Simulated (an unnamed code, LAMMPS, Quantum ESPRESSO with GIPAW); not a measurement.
# 29Si and 7Li NMR of a model of thiosilicate glass, part 3 of 3

LAMMPS, the unnamed code and Quantum ESPRESSO with GIPAW; PBE.

So far. Step 1 (A classical quench): After the quench: O replaced by S; the volume is scaled by 1.9. Step 3 (Field gradients): Valence density in the ac plane at fractional y = 0.914, with atoms of Si and Li and S within 0.2 Å of it. It is the smooth field of the valence electrons, not physical close to the nuclei.

## 5. Shieldings

Level of this step: DFT, PBE, plane-wave PAW (pslibrary 1.0.0 recipes), scalar-relativistic, GIPAW shieldings (Quantum ESPRESSO with GIPAW).

Linear response to a magnetic field of long wavelength gives the induced current, and from it the shielding tensor of every atom at once.

Contents of nmr.in:

```
&inputgipaw
  job = 'nmr'
  prefix = 'x'
  tmp_dir = './tmp/'
  restart_mode = 'from_scratch'
  verbosity = 'low'
  q_gipaw = 0.01
  spline_ps = .true.
  conv_threshold = 1.0d-12
  use_nmr_macroscopic_shape = .false.
  pawproj(1) = .true.
  pawproj(2) = .true.
  pawproj(3) = .true.
/
```

The run is started by

```console
mpirun -np 4 gipaw.x -in nmr.in > nmr.out
```

The program printed:

```text
[banner, memory and clock lines left out]
[a note of our patched build left out]

     Parallelizing q-star over 1 images

     IMPORTANT: XC functional enforced from input :
     Exchange-correlation= PBE
                           (   1   4   3   4   0   0   0)
     Any further DFT definition will be discarded
     Please, verify this is what you really want

[...]
alpha_pv=     90.2251 eV

     spline_ps is .false., expect some extrapolation errors

     q-space interpolation up to    60.00 Rydberg

     GIPAW job: nmr
     NMR macroscopic correction: no
[...]
Computing the magnetic susceptibility     isolve=0    ethr=  0.1000E-11
     Starting from scratch
     k-point #    1 of     4      pool #  1
[...]
End of magnetic susceptibility calculation

     f-sum rule (1st term):
          -147.2350          0.0044          0.0073
             0.0080       -147.1376          0.0100
             0.0082          0.0080       -147.1471

     f-sum rule (2nd term):
            -1.9778         -0.0032          0.0067
            -0.0037         -1.9771         -0.0070
             0.0066         -0.0078         -2.0061

     f-sum rule (should be  -149.1469):
          -149.2127          0.0012          0.0140
             0.0043       -149.1148          0.0030
             0.0148          0.0002       -149.1532

[... susceptibilities left out ...]
     Contributions to the NMR chemical shifts: -------------------------------

     Macroscopic shape contribution in ppm:                    0.00
             0.0000          0.0000          0.0000
             0.0000          0.0000          0.0000
             0.0000          0.0000          0.0000

     Core contribution in ppm:

     Atom  1  Si  pos: (  0.413419  0.479529  0.125599)  core sigma:         837.79
     Atom  2  Si  pos: (  0.136582  0.709146  0.377864)  core sigma:         837.79
     Atom  3  Si  pos: (  0.971702  0.324819  0.609629)  core sigma:         837.79
     Atom  4  Si  pos: (  0.411132  0.928327  0.582708)  core sigma:         837.79
     Atom  5  Si  pos: (  0.269697  0.209427  0.839787)  core sigma:         837.79
     Atom  6  Si  pos: (  0.930664  0.869614  0.140533)  core sigma:         837.79
     Atom  7  Si  pos: (  0.712993  0.182695  0.257215)  core sigma:         837.79
     Atom  8  Si  pos: (  0.855261  0.535595  0.944255)  core sigma:         837.79
     Atom  9  Li  pos: (  0.736373  0.846964  0.554757)  core sigma:           0.00
     Atom 10  Li  pos: (  0.525681  0.892838  0.926828)  core sigma:           0.00
     Atom 11  S   pos: (  0.174041  0.483697  0.482533)  core sigma:         979.79
     Atom 12  S   pos: (  0.178251  0.056040  0.108178)  core sigma:         979.79
     Atom 13  S   pos: ( -0.101209  0.764195  0.306106)  core sigma:         979.79
     Atom 14  S   pos: (  0.065000  0.177345  0.704596)  core sigma:         979.79
     Atom 15  S   pos: (  0.766845  0.013072  0.060363)  core sigma:         979.79
[...]
Atom 27  S   pos: (  1.010101  0.730171  0.898006)  core sigma:         979.79

     Bare contribution in ppm:

     Atom  1  Si  pos: (  0.413419  0.479529  0.125599)  bare sigma:         -27.98
[...]
Atom  2  Si  pos: (  0.136582  0.709146  0.377864)  bare sigma:         -28.46
[...]
Atom  3  Si  pos: (  0.971702  0.324819  0.609629)  bare sigma:         -27.19
[...]
Atom  4  Si  pos: (  0.411132  0.928327  0.582708)  bare sigma:         -28.50
[...]
Atom  5  Si  pos: (  0.269697  0.209427  0.839787)  bare sigma:         -27.82
[...]
Atom  6  Si  pos: (  0.930664  0.869614  0.140533)  bare sigma:         -29.39
[...]
Atom  7  Si  pos: (  0.712993  0.182695  0.257215)  bare sigma:         -25.63
[...]
Atom  3  Si  pos: (  0.971702  0.324819  0.609629)  Total sigma:         326.64
[...]
Si      3    anisotropy:     72.79    eta:    0.4629
[...]
Atom  4  Si  pos: (  0.411132  0.928327  0.582708)  Total sigma:         318.99
[...]
Si      4    anisotropy:    136.70    eta:    0.1936
[...]
Atom  5  Si  pos: (  0.269697  0.209427  0.839787)  Total sigma:         316.62
[...]
Si      5    anisotropy:     51.92    eta:    0.9340
[...]
Atom  6  Si  pos: (  0.930664  0.869614  0.140533)  Total sigma:         303.28
[...]
Si      6    anisotropy:     52.40    eta:    0.7021
[...]
Atom  7  Si  pos: (  0.712993  0.182695  0.257215)  Total sigma:         396.30
[...]
Si      7    anisotropy:   -185.36    eta:    0.3691
[...]
Atom  8  Si  pos: (  0.855261  0.535595  0.944255)  Total sigma:         315.98
[...]
Si      8    anisotropy:     66.84    eta:    0.8702
[...]
Atom  9  Li  pos: (  0.736373  0.846964  0.554757)  Total sigma:          80.81
[...]
Li      9    anisotropy:     10.10    eta:    0.4339
[...]
Atom 10  Li  pos: (  0.525681  0.892838  0.926828)  Total sigma:          81.32
[...]
Li     10    anisotropy:      4.75    eta:    0.3171
[...]
Atom 11  S   pos: (  0.174041  0.483697  0.482533)  Total sigma:         445.88
[...]
S      11    anisotropy:   -181.61    eta:    0.8143
[...]
Atom 12  S   pos: (  0.178251  0.056040  0.108178)  Total sigma:         394.68
[...]
S      12    anisotropy:   -119.16    eta:    0.4930
[...]
Atom 13  S   pos: ( -0.101209  0.764195  0.306106)  Total sigma:         439.68
[...]
S      13    anisotropy:   -143.17    eta:    0.4836
[...]
Atom 14  S   pos: (  0.065000  0.177345  0.704596)  Total sigma:         462.53
[...]
S      14    anisotropy:    -30.85    eta:    0.4237
[...]
Atom 15  S   pos: (  0.766845  0.013072  0.060363)  Total sigma:         265.33
[...]
S      15    anisotropy:   -406.90    eta:    0.2973
[...]
Atom 16  S   pos: (  0.300179  0.699661  0.191698)  Total sigma:         332.26
[...]
S      16    anisotropy:    209.67    eta:    0.9084
[...]
Atom 17  S   pos: (  0.511212  0.739484  0.691083)  Total sigma:         457.68
[...]
S      17    anisotropy:     68.05    eta:    0.0462
[...]
Atom 18  S   pos: (  0.842774  0.151955  0.475867)  Total sigma:         290.28
[...]
S      18    anisotropy:   -329.82    eta:    0.5131
[...]
Atom 19  S   pos: (  0.583050 -0.041439  0.346973)  Total sigma:         159.87
[...]
S      19    anisotropy:    303.36    eta:    0.1226
[...]
Atom 20  S   pos: (  0.469892  0.275218  0.256054)  Total sigma:         394.58
[...]
S      20    anisotropy:   -104.45    eta:    0.4452
[...]
Atom 21  S   pos: (  0.304359  0.452973  0.877848)  Total sigma:         372.57
[...]
S      21    anisotropy:   -136.33    eta:    0.7957
[...]
Atom 22  S   pos: (  0.167844  0.913334  0.515190)  Total sigma:         377.67
[...]
S      22    anisotropy:    130.29    eta:    0.5227
[...]
Atom 23  S   pos: (  0.655314  0.650049  1.036947)  Total sigma:         465.11
[...]
S      23    anisotropy:    169.55    eta:    0.6956
[...]
Atom 24  S   pos: (  0.786731  0.454826  0.715390)  Total sigma:         418.34
[...]
S      24    anisotropy:    -93.54    eta:    0.4216
[...]
Atom 25  S   pos: (  0.894161  0.355026  0.170551)  Total sigma:         294.35
[...]
S      25    anisotropy:   -314.20    eta:    0.4856
[...]
Atom 26  S   pos: (  0.477457  0.137595  0.717590)  Total sigma:         409.36
[...]
S      26    anisotropy:    120.68    eta:    0.7089
[...]
Atom 27  S   pos: (  1.010101  0.730171  0.898006)  Total sigma:         375.09
[...]
S      27    anisotropy:    -82.50    eta:    0.7210
[...]
```

This build of gipaw.x prints that it isn't audited and that its numbers are no references by themselves.

The f-sum rule, a check on cutoff and mesh, is missed by at most 0.066 electrons on its diagonal, or 0.002 an atom.

## 6. Sites, surroundings and shifts

A spectrum shows classes of sites and no single atoms, so each atom is labelled by its neighbours.

Shifts follow from reference lines fitted to measured solids with this functional and these files. 7Li: δ = (88.02 − σ), zero at aqueous Li+, fitted to 7 measured sites in Li2CO3, Li2O, Li2S, Li2Si2O5, Li3PO4, LiF and SrLi2SiO4, with a scatter of 0.56 ppm (standard error over the points kept). Those crystals were relaxed in atoms and cell by the unnamed code on the PAW set used for this model (soft_1). The σ that goes into the line is σ_iso plus the shape term of a spherical sample, 8.1 ppm here. Of the shifts, all of 7Li (fitted from -0.65 to 2.8 ppm) lie beyond the fitted range, where the error can exceed the scatter.

The shieldings hold no macroscopic shape term. Neighbours count within bond cut-offs, each next neighbour once, also across a shared edge; Qn counts bridges to any network cation, and angles are those at anions between two network cations; modifiers count anions within a fixed reach (Li 2.6, Na and Ca 3.0, Sr 3.2, Ba 3.4, K 3.45 Å to O), and bonds to H stay out of an anion's mean; (×n) marks like atoms. Qn is a tetrahedron with n bridging anions; a number in brackets is a coordination number. C_Q is for 7Li and 33S.

| atom | surroundings | further | mean bond (Å) | bridge angle (°) | σ_iso (ppm) | span (ppm) | δ_iso (ppm) | C_Q (MHz) | η_Q |
| --- | --- | --- | --- | --- | --- | --- | --- | --- | --- |
| Si1 | Q4 | next 4 Si | 2.152 | 118 | 316.0 | 163.3 | - | - | - |
| Si2 | Q4 | next 4 Si | 2.144 | 112 | 311.4 | 94.6 | - | - | - |
| Si3 | Q4 | next 4 Si | 2.142 | 119 | 326.6 | 84.0 | - | - | - |
| Si4 | Q3 | next 3 Si | 2.145 | 117 | 319.0 | 145.5 | - | - | - |
| Si5 | Q4 | next 4 Si | 2.145 | 115 | 316.6 | 68.1 | - | - | - |
| Si6 | Q4 | next 4 Si | 2.163 | 107 | 303.3 | 64.7 | - | - | - |
| Si7 | Si[5] | next 5 Si | 2.261 | 120 | 396.3 | 208.2 | - | - | - |
| Si8 | Q4 | next 4 Si | 2.140 | 111 | 316.0 | 86.2 | - | - | - |
| Li9 | Li[4] | - | 2.501 | - | 80.81 | 11.6 | -0.91 | 0.152 | 0.55 |
| Li10 | Li[5] | - | 2.597 | - | 81.32 | 5.2 | -1.42 | -0.119 | 0.98 |
| S11 | bridging Si-S-Si | - | 2.140 | 117 | 445.9 | 230.9 | - | 23.8 | 0.81 |
| S12 | bridging Si-S-Si | - | 2.171 | 109 | 394.7 | 138.7 | - | 24.7 | 0.86 |
| S13 | bridging Si-S-Si | near 1 Li | 2.183 | 103 | 439.7 | 166.2 | - | 25.9 | 0.66 |
| S14 | bridging Si-S-Si | - | 2.126 | 121 | 462.5 | 35.2 | - | 23.3 | 0.96 |
| S15 | bridging Si-S-Si | near 1 Li | 2.209 | 110 | 265.3 | 447.2 | - | 27.3 | 0.64 |
| S16 | bridging Si-S-Si | near 1 Li | 2.158 | 121 | 332.3 | 273.2 | - | 23.9 | 0.89 |
| S17 | non-bridging Si-S | near 2 Li | 2.051 | - | 457.7 | 69.1 | - | -17.17 | 0.19 |
| S18 | bridging Si-S-Si | near 1 Li | 2.182 | 129 | 290.3 | 386.2 | - | 23.7 | 0.95 |
| S19 | bridging Si-S-Si | near 1 Li | 2.249 | 127 | 159.9 | 315.8 | - | -19.22 | 0.91 |
| S20 | bridging Si-S-Si | - | 2.179 | 120 | 394.6 | 120.0 | - | -23.7 | 0.91 |
| S21 | bridging Si-S-Si | - | 2.139 | 114 | 372.6 | 172.5 | - | 23.8 | 0.83 |
| S22 | bridging Si-S-Si | - | 2.144 | 109 | 377.7 | 153.0 | - | 22.0 | 0.87 |
| S23 | bridging Si-S-Si | near 1 Li | 2.131 | 115 | 465.1 | 208.9 | - | 22.9 | 0.68 |
| S24 | bridging Si-S-Si | - | 2.148 | 110 | 418.3 | 106.7 | - | 23.6 | 0.73 |
| S25 | bridging Si-S-Si | - | 2.187 | 115 | 294.3 | 365.1 | - | 25.5 | 0.75 |
| S26 | bridging Si-S-Si | near 1 Li | 2.184 | 116 | 409.4 | 149.2 | - | -20.7 | 1.00 |
| S27 | bridging Si-S-Si | - | 2.160 | 106 | 375.1 | 102.3 | - | 24.0 | 0.82 |

Gathered by surroundings (P_Q = |C_Q| (1 + η²/3)^½):

| nucleus | surroundings | atoms | scale | mean (ppm) | range (ppm) | mean P_Q (MHz) |
| --- | --- | --- | --- | --- | --- | --- |
| 29Si | Q4 | 6 | σ_iso | 315.0 | 303.3 to 326.6 | - |
| 29Si | Q3 | 1 | σ_iso | 319.0 | - | - |
| 29Si | Si[5] | 1 | σ_iso | 396.3 | - | - |
| 7Li | Li[4] | 1 | δ_iso | -0.91 | - | 0.160 |
| 7Li | Li[5] | 1 | δ_iso | -1.42 | - | 0.136 |
| 33S | bridging Si-S-Si | 16 | σ_iso | 368.6 | 159.9 to 465.1 | 26.18 |
| 33S | non-bridging Si-S | 1 | σ_iso | 457.7 | - | 17.28 |

Simulated spectrum: 7Li fast MAS, 20 T (331.0 MHz), central transition to second order, lines broadened by 1.2 ppm; rigid lattice, with dipolar and J couplings and satellite transitions left out.

```csv
δ (ppm),intensity
3.91,0.00
3.62,0.00
3.33,0.00
3.04,0.01
2.75,0.01
2.46,0.01
2.17,0.01
1.87,0.01
1.58,0.01
1.29,0.01
1.00,0.02
0.71,0.03
0.42,0.05
0.13,0.11
-0.16,0.24
-0.45,0.48
-0.74,0.78
-1.04,0.98
-1.18,1.00
-1.33,0.97
-1.62,0.75
-1.91,0.46
-2.20,0.23
-2.49,0.10
-2.78,0.05
-3.07,0.03
-3.36,0.02
-3.65,0.01
-3.95,0.01
-4.24,0.01
-4.53,0.01
-4.82,0.01
-5.11,0.01
-5.40,0.01
-5.69,0.00
-5.98,0.00
-6.25,0.00
```

Well-separated maxima, weaker and overlapping ones left out (ppm: height): -1.18: 1.00.

## 7. Results

| Property | Result |
| --- | --- |
| non-bridging anions per network cation | 0.12 |
| 29Si in Q4 | 6 atoms, mean σ_iso 315.0 ppm |
| 29Si in Q3 | 1 atom, mean σ_iso 319.0 ppm |
| 29Si, Si with 5 neighbours | 1 atom, mean σ_iso 396.3 ppm |
| 7Li, Li with 4 neighbours | 1 atom, mean δ_iso -0.91 ppm, mean P_Q 0.16 MHz |
| 7Li, Li with 5 neighbours | 1 atom, mean δ_iso -1.42 ppm, mean P_Q 0.14 MHz |
| 33S, bridging Si-S-Si | 16 atoms, mean σ_iso 368.6 ppm, mean P_Q 26.18 MHz |
| 33S, non-bridging Si-S | 1 atom, mean σ_iso 457.7 ppm, mean P_Q 17.28 MHz |

In words: The 27 atoms fall into 7 classes of surroundings; 29Si covers σ_iso 303.3 to 396.3 ppm over Q4, Q3 and Si[5]. The mean 29Si shift (read from the shieldings) doesn't fall clearly at every step from Q3 to Q4 here (+4.0 ppm per bridge), as the usual order would have it; the classes hold few atoms. Over the 6 sites of class Q4, σ_iso rises with the mean bridging angle, by 1.6 ppm for each degree (correlation +0.89; few points, so a rough guide). Over the 16 sites of class bridging Si-S-Si, σ_iso falls with the mean bond length, by 21 ppm for each 0.01 Å (correlation -0.82). The cell shrank by 13.8 % in volume. Not shown: 1 further run without a result: gipaw.x (a loose SCF threshold) reached its time limit. A cell this small, quenched at 20 K/ps, samples local units but gives no reliable shares of them. Strain and the lack of motion tend to raise the couplings of tetrahedral and modifier sites above measured ones. The network was inherited from an oxide model and only relaxed after the swap, so homopolar bonds and edge-sharing tetrahedra are likely too rare. The k mesh (2×2×2, shifted) is coarse and was not converged for this cell.

[Banner, clock, file and message-heading lines were taken out of the pw.x and gipaw.x logs.]

[Logs are printed without paths, hosts, clocks, repeated set-up lines and the standing remarks that a program may print on its own settings, such as how far it seeks lower states.]

[Hosts, paths, dates, database ids (printed as entryN), source tags and the programs' standing remarks are cut or masked in the printed files.]

[Where a shifted k mesh is named, it is that of the shielding runs; field gradients and relaxations by the unnamed code can have run on the unshifted mesh.]

[This study's Quantum ESPRESSO runs used a patched development version (8.0dev).]
